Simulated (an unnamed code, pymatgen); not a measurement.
## Powder patterns of Mg₂As₂Pb with pymatgen

Aim: the powder lines of Mg2As2Pb, from the structure by a short script. The structure is made up (other elements in a known structure type) and was relaxed with DFT (r2SCAN) in that symmetry; it need not be stable.

Library: pymatgen 2026.9.24; kinematic powder X-ray diffraction, neutral independent atoms without anomalous dispersion, Lorentz-polarisation factor of an unpolarised beam without monochromator.

## Run 1: Cu Kα1 X-rays, λ = 1.54056 Å

File run.py:

```python
from pymatgen.analysis.diffraction.xrd import XRDCalculator
from pymatgen.core import Lattice, Structure

s = Structure.from_spacegroup(
    "P-3m1", Lattice.hexagonal(4.41984, 7.25046),
    ["Pb", "As", "Mg"],
    [[0, 0, 0],
     [2/3, 1/3, 0.73952],
     [2/3, 1/3, 0.36437]], tol=1e-3)
print(s.composition.formula, "|", len(s), "sites | density %.3f g/cm^3" % s.density)
calc = XRDCalculator(wavelength="CuKa1", debye_waller_factors={"Pb": 0.58, "As": 0.73, "Mg": 1.33})
pat = calc.get_pattern(s, two_theta_range=(5, 55))
print("2theta      d       I   hkl x multiplicity")
for tt, d, i, hkls in zip(pat.x, pat.d_hkls, pat.y, pat.hkls):
    if i >= 1:
        print("%7.3f %7.4f %7.2f  " % (tt, d, i) + " ".join("(" + " ".join(map(str, h["hkl"])) + ")x%d" % h["multiplicity"] for h in hkls))
```

```console
$ python run.py
```

```text
Mg2 As2 Pb1 | 5 sites | density 5.492 g/cm^3
2theta      d       I   hkl x multiplicity
 12.197  7.2505   38.19  (0 0 0 1)x2
 23.219  3.8277   10.77  (1 0 -1 0)x6
 26.307  3.3849  100.00  (1 0 -1 1)x12
 34.033  2.6321   67.85  (1 0 -1 2)x12
 37.171  2.4168    8.31  (0 0 0 3)x2
 40.798  2.2099   41.41  (2 -1 -1 0)x6
 42.740  2.1139   11.65  (2 -1 -1 1)x12
 44.287  2.0436   20.51  (1 0 -1 3)x12
 47.466  1.9138    1.80  (2 0 -2 0)x6
 49.198  1.8505   17.48  (2 0 -2 1)x12
 50.296  1.8126    4.16  (0 0 0 4)x2
 54.145  1.6925   17.15  (2 0 -2 2)x12
```

Run time: 1.4 s on 4 threads of Intel(R) Xeon(R) Platinum 8488C (Sapphire Rapids) (shared host), peak memory 0.17 GiB.

12 lines are printed; the strongest is 011 at 26.31° (d = 3.385 Å).

**Reading.** The cell of run 1 is trigonal, P-3m1. In the true structure no condition holds for general hkl: the lattice is primitive. The space group sets no further condition on zones or rows. Absences alone leave P3, P-3, P312, P321, P3m1, P31m, P-31m, P-3m1, P6, P-6, P6/m, P622, P6mm, P-6m2, P-62m and P6/mmm; intensities must choose among them. pymatgen writes hexagonal indices with four numbers and prints one member of each family of equal d, which need not be the member that the centring allows; its multiplicities count absent members too.

[Logs are printed without paths, hosts, clocks, repeated set-up lines and the standing remarks that a program may print on its own settings, such as how far it seeks lower states.]

[A formula made up here can match a known compound.]
